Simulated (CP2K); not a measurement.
**Core excitations of aminoacetylene**

Wanted: line positions and strengths at the N K and C K edges of aminoacetylene.

Program: CP2K 2026.2. Level of theory: linear-response TDDFT with core-valence separation, all-electron GAPW. Results are calculated unless marked as measured.

**1. Starting point**

Bond lengths: C1–C2 1.199 Å, C2–N3 1.459 Å, C1–H4 1.065 Å, N3–H5 1.018 Å, N3–H6 1.018 Å. Angles: C1–C2–N3 179.9°, C2–C1–H4 179.6°, C2–N3–H5 113.9°, C2–N3–H6 113.9°, H5–N3–H6 107.9°.

**2. Geometry**

The start structure is a rough guess, built from the bonding pattern.

run.inp

```
&GLOBAL
  PROJECT mol
  RUN_TYPE GEO_OPT
  PRINT_LEVEL LOW
  PREFERRED_DIAG_LIBRARY SCALAPACK
&END GLOBAL
&MOTION
  &GEO_OPT
    OPTIMIZER BFGS
    MAX_ITER 60
    MAX_FORCE 6.0E-4
    MAX_DR 6.0E-3
    RMS_DR 3.0E-3
  &END GEO_OPT
&END MOTION
&FORCE_EVAL
  &DFT
    BASIS_SET_FILE_NAME BASIS_MOLOPT_UZH
    POTENTIAL_FILE_NAME POTENTIAL_UZH
    CHARGE 0
    &MGRID
      CUTOFF 320
      REL_CUTOFF 40
    &END MGRID
    &SCF
      EPS_SCF 1.0E-6
      MAX_SCF 60
    &END SCF
    &XC
      &XC_FUNCTIONAL PBE
      &END XC_FUNCTIONAL
    &END XC
  &END DFT
  &SUBSYS
    &CELL
      ABC 12 12 12
      PERIODIC XYZ
    &END CELL
    &TOPOLOGY
      &CENTER_COORDINATES
      &END CENTER_COORDINATES
    &END TOPOLOGY
    &COORD
      C     1.444900    0.109600    0.368600
      C     0.264300    0.089200    0.163000
      N    -1.172700    0.065400   -0.086100
      H     2.492600    0.131900    0.557100
      H    -1.442200    0.466300   -0.982500
      H    -1.586900   -0.862500   -0.020100
    &END COORD
    &KIND C
      BASIS_SET TZV2P-MOLOPT-PBE-GTH-q4
      POTENTIAL GTH-PBE-q4
    &END KIND
    &KIND N
      BASIS_SET TZV2P-MOLOPT-PBE-GTH-q5
      POTENTIAL GTH-PBE-q5
    &END KIND
    &KIND H
      BASIS_SET TZV2P-MOLOPT-PBE-GTH-q1
      POTENTIAL GTH-PBE-q1
    &END KIND
  &END SUBSYS
&END FORCE_EVAL
```

On the command line:

```console
> OMP_NUM_THREADS=2 cp2k.psmp -i run.inp -o run.out
```

Numbers of over 12 decimals in the logs are rounded to 6 here.

Output:

```text
 [... set-up and first SCF ...]
    14 DIIS/Diag.  0.66E-06    1.1     0.00000053       -23.0141023031 -2.02E-10
  *** SCF run converged in    14 steps ***
  Electronic density on regular grids:        -16.0000000000       -0.0000000000
  Core density on regular grids:               15.9999999989       -0.0000000011
  Total charge density on r-space grids:       -0.0000000011
  Total charge density g-space grids:          -0.0000000011
  Overlap energy of the core charge distribution:               1.66141e-05
[...]
Total charge density on r-space grids:       -0.0000000009
  Total charge density g-space grids:          -0.0000000009
  Overlap energy of the core charge distribution:               1.22482e-05
  Self energy of the core charge distribution:                -55.729854
  Core Hamiltonian energy:                                     17.084368
  Hartree energy:                                              22.634797
  Exchange-correlation energy:                                 -7.011285
  Total energy:                                               -23.021962
 ENERGY| Total FORCE_EVAL ( QS ) energy [hartree]            -23.021962
```

Wall time 2.3 min (2 threads of Arm Neoverse V1, shared host); peak memory 0.97 GiB; 3.9 min of CPU time.

The optimisation converged. Bond lengths (Å): C1–C2 1.214, C2–N3 1.354, C–H 1.068, N–H 1.018.

**3. N K edge, PBEh(45%), aug-cc-pVTZ**

One atom of each bonding pattern is excited: N3 (bonded to C and 2 H).

run.inp

```
&GLOBAL
  PROJECT mol
  RUN_TYPE ENERGY
  PRINT_LEVEL LOW
  PREFERRED_DIAG_LIBRARY SCALAPACK
&END GLOBAL
&FORCE_EVAL
  &DFT
    BASIS_SET_FILE_NAME EMSL_BASIS_SETS
    POTENTIAL_FILE_NAME POTENTIAL
    AUTO_BASIS RI_XAS MEDIUM
    CHARGE 0
    &MGRID
      CUTOFF 300
      REL_CUTOFF 50
      NGRIDS 5
    &END MGRID
    &QS
      METHOD GAPW
    &END QS
    &POISSON
      PERIODIC NONE
      PSOLVER WAVELET
    &END POISSON
    &SCF
      SCF_GUESS ATOMIC
      EPS_SCF 1.0E-07
      MAX_SCF 60
    &END SCF
    &XC
      &XC_FUNCTIONAL
        &HYB_GGA_XC_PBEH
          _BETA 0.45
        &END HYB_GGA_XC_PBEH
      &END XC_FUNCTIONAL
      &HF
        FRACTION 0.45
        &MEMORY
          MAX_MEMORY 4800
        &END MEMORY
      &END HF
    &END XC
    &XAS_TDP
      &DONOR_STATES
        DEFINE_EXCITED BY_INDEX
        ATOM_LIST 3
        STATE_TYPES 1s
        N_SEARCH 3
        LOCALIZE
      &END DONOR_STATES
      TAMM_DANCOFF T
      N_EXCITED 30
      GRID N 150 200
      &KERNEL
        RI_REGION 3
        &XC_FUNCTIONAL
          &HYB_GGA_XC_PBEH
            _BETA 0.45
          &END HYB_GGA_XC_PBEH
        &END XC_FUNCTIONAL
        &EXACT_EXCHANGE
          FRACTION 0.45
        &END EXACT_EXCHANGE
      &END KERNEL
    &END XAS_TDP
    &LOCALIZE
    &END LOCALIZE
  &END DFT
  &SUBSYS
    &CELL
      ABC 13 13 13
      PERIODIC NONE
    &END CELL
    &TOPOLOGY
      &CENTER_COORDINATES
      &END CENTER_COORDINATES
    &END TOPOLOGY
    &COORD
      C     1.412191    0.114963    0.352210
      C     0.223967    0.051700    0.109695
      N    -1.114903    0.038168   -0.093315
      H     2.459316    0.164296    0.557559
      H    -1.422593    0.502234   -0.945440
      H    -1.557978   -0.871361    0.019291
    &END COORD
    &KIND C
      BASIS_SET aug-cc-pVTZ
      POTENTIAL ALL
    &END KIND
    &KIND N
      BASIS_SET aug-cc-pVTZ
      POTENTIAL ALL
    &END KIND
    &KIND H
      BASIS_SET aug-cc-pVTZ
      POTENTIAL ALL
    &END KIND
  &END SUBSYS
&END FORCE_EVAL
```

Output:

```text
[banner, memory and clock lines left out]
 [... set-up lines ...]
 [... banner ...]
 TOTAL NUMBERS AND MAXIMUM NUMBERS
  Total number of            - Atomic kinds:                                   3
                             - Atoms:                                          6
                             - Shell sets:                                    66
                             - Shells:                                        69
                             - Primitive Cartesian functions:                 99
                             - Cartesian basis functions:                    240
                             - Spherical basis functions:                    207
  Maximum angular momentum of the orbital basis functions:                     3
 SCF PARAMETERS         Density guess:                                    ATOMIC
                        max_scf:                                              60
                        max_scf_history:                                       0
                        max_diis:                                              4
                        eps_scf:                                        1.00E-07
                        eps_scf_history:                                0.00E+00
                        eps_diis:                                       1.00E-01
                        eps_eigval:                                     1.00E-05
                        level_shift [a.u.]:                             0.000000
                        Mixing method:                           DIRECT_P_MIXING
                        No outer SCF
 Extrapolation method: initial_guess
 Number of electrons:                                                         22
 Number of occupied orbitals:                                                 11
 Number of molecular orbitals:                                                11
 Number of orbital functions:                                                207
 Number of independent orbital functions:                                    207
 SCF WAVEFUNCTION OPTIMIZATION
  Step     Update method      Time    Convergence         Total energy    Change
     1 P_Mix/Diag. 0.40E+00   16.8     0.48211276      -133.1799009785 -1.33E+02
     2 P_Mix/Diag. 0.40E+00    3.3     0.31717403      -132.8489902867  3.31E-01
     3 P_Mix/Diag. 0.40E+00    3.2     0.20839403      -132.7058712635  1.43E-01
     4 P_Mix/Diag. 0.40E+00    3.3     0.13687307      -132.6428553479  6.30E-02
     5 P_Mix/Diag. 0.40E+00    3.3     0.08902787      -132.6136897553  2.92E-02
     6 DIIS/Diag.  0.53E-02    3.4     0.06422048      -132.5994131055  1.43E-02
     7 DIIS/Diag.  0.13E-02    3.3     0.00044779      -132.5828140472  1.66E-02
     8 DIIS/Diag.  0.62E-03    3.3     0.00046897      -132.5828159429 -1.90E-06
     9 DIIS/Diag.  0.66E-03    3.3     0.00011749      -132.5828168799 -9.37E-07
    10 DIIS/Diag.  0.19E-03    3.2     0.00003729      -132.5828170382 -1.58E-07
    11 DIIS/Diag.  0.82E-04    3.3     0.00001280      -132.5828170668 -2.87E-08
    12 DIIS/Diag.  0.22E-04    3.3     0.00000710      -132.5828170702 -3.40E-09
    13 DIIS/Diag.  0.46E-05    3.3     0.00000137      -132.5828170709 -6.55E-10
    14 DIIS/Diag.  0.34E-05    3.4     0.00000078      -132.5828170709 -2.21E-11
    15 DIIS/Diag.  0.15E-05    3.3     0.00000033      -132.5828170709 -5.57E-12
    16 DIIS/Diag.  0.78E-06    3.3     0.00000011      -132.5828170709 -8.24E-13
    17 DIIS/Diag.  0.27E-06    3.3     0.00000005      -132.5828170709 -2.56E-13
  *** SCF run converged in    17 steps ***
  Electronic density on regular grids:        -16.4642127886        5.5357872114
  Core density on regular grids:               22.0000000000       -0.0000000000
  Hard and soft densities (Lebedev):         -128.3273212923     -122.7915353156
  Total Rho_soft + Rho1_hard - Rho1_soft      -21.9999987652
  Total charge density (r-space):               0.0000012348
  Total Rho_soft + Rho0_soft (g-space):         0.0000011991
  Overlap energy of the core charge distribution:               5.37482e-05
  Self energy of the core charge distribution:               -110.256492
  Core Hamiltonian energy:                                    -20.637872
  Hartree energy:                                              41.686692
  Exchange-correlation energy:                                 -4.310071
  Hartree-Fock Exchange energy:                                -8.083382
  GAPW| Exc from hard and soft atomic rho1:                    -6.257582
  GAPW| local Eh = 1 center integrals:                        -24.724163
  Total energy:                                              -132.582817
  !===========================================================================!
  !                              XAS TDP                                      !
  !    Starting TDDFPT driven X-rays absorption spectroscopy calculations     !
  !===========================================================================!
  # Create and initialize the XAS_TDP environment
 LOCALIZE| The spread relative to a set of orbitals is computed
 LOCALIZE| Orbitals to be localized: Those with index between          1 and        3
 LOCALIZE| Spread defined by the Berry phase operator
 LOCALIZE| Optimal unitary transformation generated by Jacobi algorithm
  XAS_TDP| Reference calculation: Restricted Closed-Shell Kohn-Sham
  XAS_TDP| Tamm-Dancoff Approximation (TDA): On
  XAS_TDP| Transition Dipole Representation: VELOCITY
  XAS_TDP| EPS_PGF_XAS: 1.0E-05 (= EPS_PGF_ORB)
  XAS_TDP| EPS_FILTER: 1.0E-10
  XAS_TDP| Radial Grid(s) Info: Kind,  na,  nr
                                   N, 150, 200
  XAS_TDP| RI Region's Radius:  3.00 Ang
  XAS_TDP| XC Kernel Functional(s) used for the kernel:
 [... set-up lines ...]
  XAS_TDP| Exact Exchange Kernel: Yes
  EXACT_EXCHANGE| Scale: 0.450
  EXACT_EXCHANGE| Potential : Coulomb
  EXACT_EXCHANGE| EPS_SCREENING: 1.0E-08
  XAS_TDP| Overlap matrix occupation:  1.00
  # Localizing core orbitals for better identification
    Spread Functional     sum_in -w_i ln(|z_in|^2)    sum_in w_i(1-|z_in|^2)
                          sum_in w_i(1-|z_in|^2)/n
    Initial Spread (Berry) :                 0.2764863782        0.2762007618
                                             0.0920669206
    Localization by iterative Jacobi rotation
    Localization  for spin   1 converged in      2 iterations
    Spread Functional     sum_in -w_i ln(|z_in|^2)    sum_in w_i(1-|z_in|^2)
                          sum_in w_i(1-|z_in|^2)/n
    Total Spread (Berry) :                   0.2683193181        0.2680522907
                                             0.0893507636
  # Diagonalize localized MOs wrt the KS matrix in the subspace of each excited
    atom for better donor state identification.
  # Assign the relevant subset of the    3  lowest energy MOs to excited atoms
                    Associated    Associated        Distance to   MO spread (Ang^2)
  Spin  MO index    atom index     atom kind    MO center (Ang)   -w_i ln(|z_ij|^2)
     1         1             3             N          1.474E-04           1.988E-02
  # Integrating the xc kernel on the atomic grids ...
      Excited atom, natoms in RI_REGION:
                 3                    5
  # Computing the RI 3-center Coulomb integrals ...
  # Computing the RI 3-center Exchange integrals for batch    1(/   1) of 1 atoms of kind: N
  # Start of calculations for donor state of type 1s for atom   3 of kind N
    The following localized MO(s) have been associated with the donor state(s)
    based on the overlap with the components of a minimal STO basis:
                                             Spin   MO index     overlap(sum)
                                                1          1          1.00284
    The next best overlap for spin 1 is 0.00000 for MO with index    1
    Mulliken population analysis retricted to the associated MO(s) yields:
                                                  Spin  MO index     charge
                                                     1         1      1.004
    Calculations done:
    First singlet XAS excitation energy (eV):                398.052758
  !===========================================================================!
  !     End of TDDFPT driven X-rays absorption spectroscopy calculations      !
  !===========================================================================!
 ENERGY| Total FORCE_EVAL ( QS ) energy [hartree]           -132.582817
```

The job ended after 77 s (2 threads; peak memory 2.4 GiB).

207 basis functions. The leading line of an atom is its first one with 35 % of the strongest within 2.5 eV of its lowest line over the strength cut. The first lines with a strength over 0.0015, states within 0.01 eV together:

```csv
atom,energy (eV),states,"strength, one atom"
N3 (bonded to C and 2 H),398.05,1,0.0059
,398.81,1,0.0203
,399.96,1,0.0155
,400.10,1,0.0067
,400.33,1,0.0042
,400.54,1,0.0081
,401.39,1,0.0116
```

On this uncorrected scale the thresholds (GW2X ionisation energy less its shift, from the run below) lie at N3 401.1 eV; lines above them are discretised continuum.

Broadened with Gaussians of full width 0.5 eV, alike atoms added (oscillator strength per eV; rows of zeros left out):

```csv
E (eV),sum
397.75,0.004
398.00,0.011
398.25,0.008
398.50,0.015
398.75,0.037
399.00,0.025
399.25,0.004
399.50,0.003
399.75,0.021
400.00,0.043
400.25,0.034
400.50,0.024
400.75,0.011
401.00,0.007
401.25,0.021
401.50,0.036
401.75,0.048
402.00,0.039
402.25,0.023
402.50,0.012
402.75,0.011
403.00,0.020
403.25,0.031
403.50,0.017
403.75,0.003
404.25,0.001
404.50,0.004
404.75,0.006
405.00,0.005
405.25,0.003
405.50,0.012
405.75,0.023
406.00,0.023
406.25,0.016
406.50,0.009
406.75,0.017
407.00,0.023
407.25,0.012
407.50,0.014
407.75,0.017
408.00,0.007
```

**4. GW2X correction, N K edge**

Changed: GW2X switched on. The orbitals of the earlier run with this functional and basis are copied in, so most of the SCF is skipped.

Edit run.inp of step 3 so:

```diff
@@ -25,3 +25,3 @@
     &SCF
-      SCF_GUESS ATOMIC
+      SCF_GUESS RESTART
       EPS_SCF 1.0E-07
@@ -64,2 +64,4 @@
       &END KERNEL
+      &GW2X
+      &END GW2X
     &END XAS_TDP
```

Output:

```text
 [... SCF ...]
 Total energy:                                              -132.582817
 [...]
  # Start of calculations for donor state of type 1s for atom   3 of kind N
    The following localized MO(s) have been associated with the donor state(s)
    based on the overlap with the components of a minimal STO basis:
                                             Spin   MO index     overlap(sum)
                                                1          1          1.00284
    The next best overlap for spin 1 is 0.00000 for MO with index    1
    Mulliken population analysis retricted to the associated MO(s) yields:
                                                  Spin  MO index     charge
                                                     1         1      1.004
    - GW2X correction for donor MO with spin  1 and MO index    1:
                             iteration                convergence (eV)
                                     1                       15.238989
                                     2                        3.313974
                                     3                        0.057083
                                     4                        0.000723
      Final GW2X shift for this donor MO (eV):   4.135108
    Calculations done:
    First singlet XAS excitation energy (eV):                402.187859
    Ionization potentials for XPS (GW2X):                    405.249932
  !===========================================================================!
  !     End of TDDFPT driven X-rays absorption spectroscopy calculations      !
  !===========================================================================!
 ENERGY| Total FORCE_EVAL ( QS ) energy [hartree]           -131.894852
```

The job ended after 27 s (2 threads; peak memory 2.6 GiB; 47 s of CPU time).

The closing ENERGY line (-131.895 Ha) differs from the SCF total energy (-132.583 Ha); it is printed after the GW2X step and isn't used here.

Against PBEh(45%) in aug-cc-pVTZ, the leading line moves by +4.13 eV, to 402.94 eV.

```csv
atom,GW2X shift (eV),core ionisation energy (eV),leading line (eV),term value (eV)
N3,4.14,405.25,402.94,2.31
```

**5. C K edge, PBEh(45%), aug-cc-pVTZ**

One atom of each bonding pattern is excited: C1 (bonded to C and H) and C2 (bonded to C and N).

Edit run.inp of step 4 so:

```diff
@@ -45,4 +45,4 @@
         DEFINE_EXCITED BY_INDEX
-        ATOM_LIST 3
-        STATE_TYPES 1s
+        ATOM_LIST 1 2
+        STATE_TYPES 1s 1s
         N_SEARCH 3
@@ -52,3 +52,3 @@
       N_EXCITED 30
-      GRID N 150 200
+      GRID C 150 200
       &KERNEL
@@ -64,4 +64,2 @@
       &END KERNEL
-      &GW2X
-      &END GW2X
     &END XAS_TDP
```

Output:

```text
 [... SCF ...]
 Total energy:                                              -132.582817
 [...]
  # Start of calculations for donor state of type 1s for atom   1 of kind C
    The following localized MO(s) have been associated with the donor state(s)
    based on the overlap with the components of a minimal STO basis:
                                             Spin   MO index     overlap(sum)
                                                1          3          1.01403
[...]
Mulliken population analysis retricted to the associated MO(s) yields:
                                                  Spin  MO index     charge
                                                     1         2      1.013
    Calculations done:
    First singlet XAS excitation energy (eV):                282.607627
  !===========================================================================!
  !     End of TDDFPT driven X-rays absorption spectroscopy calculations      !
  !===========================================================================!
 ENERGY| Total FORCE_EVAL ( QS ) energy [hartree]           -132.582817
```

Wall time 30 s (2 threads); peak memory 2.4 GiB; 54 s of CPU time.

207 basis functions. The leading line of an atom is its first one with 35 % of the strongest within 2.5 eV of its lowest line over the strength cut. The first lines with a strength over 0.0015, states within 0.01 eV together:

```csv
atom,energy (eV),states,"strength, one atom"
C1 (bonded to C and H),281.34,1,0.0503
,282.56,1,0.0401
,283.80,1,0.0095
,284.51,1,0.0040
,284.71,1,0.0023
,284.89,1,0.0085
,285.38,1,0.0044
C2 (bonded to C and N),282.61,1,0.0536
,283.17,1,0.0640
,284.20,1,0.0023
,287.69,1,0.0021
,287.99,1,0.0055
,288.37,1,0.0019
,288.52,1,0.0020
```

On this uncorrected scale the thresholds (GW2X ionisation energy less its shift, from the run below) lie at C1 285.3 and C2 286.6 eV; lines above them are discretised continuum.

Broadened with Gaussians of full width 0.5 eV, alike atoms added (oscillator strength per eV; rows of zeros left out):

```csv
E (eV),sum,C1,C2
280.75,0.002,0.002,0.000
281.00,0.026,0.026,0.000
281.25,0.086,0.086,0.000
281.50,0.071,0.071,0.000
281.75,0.015,0.015,0.000
282.00,0.005,0.003,0.002
282.25,0.051,0.026,0.025
282.50,0.161,0.072,0.089
282.75,0.147,0.050,0.097
283.00,0.114,0.009,0.105
283.25,0.115,0.001,0.113
283.50,0.044,0.007,0.037
283.75,0.021,0.018,0.004
284.00,0.015,0.012,0.003
284.25,0.010,0.006,0.004
284.50,0.015,0.013,0.002
284.75,0.021,0.021,0.000
285.00,0.018,0.018,0.000
285.25,0.011,0.011,0.000
285.50,0.009,0.008,0.001
285.75,0.006,0.005,0.001
286.00,0.007,0.006,0.001
286.25,0.007,0.005,0.002
286.50,0.008,0.005,0.003
286.75,0.007,0.004,0.002
287.00,0.003,0.002,0.002
287.25,0.004,0.002,0.002
287.50,0.008,0.003,0.005
287.75,0.014,0.003,0.011
288.00,0.019,0.003,0.016
288.25,0.028,0.015,0.013
288.50,0.036,0.023,0.013
288.75,0.022,0.009,0.013
289.00,0.009,0.003,0.007
289.25,0.009,0.007,0.002
289.50,0.016,0.011,0.005
289.75,0.027,0.021,0.007
290.00,0.035,0.032,0.003
290.25,0.027,0.022,0.005
290.50,0.026,0.010,0.016
290.75,0.029,0.004,0.025
291.00,0.016,0.001,0.015
291.25,0.006,0.001,0.004
291.50,0.016,0.011,0.005
291.75,0.034,0.027,0.007
292.00,0.031,0.022,0.009
```

[end of part 1 of 3]

[Banner, clock and machine lines of the logs are left out without a mark of their own.]

[Logs are printed without paths, hosts, clocks, repeated set-up lines and the standing remarks that a program may print on its own settings, such as how far it seeks lower states.]

[Hosts, paths, dates, database ids (printed as entryN), source tags and the programs' standing remarks are cut or masked in the printed files.]
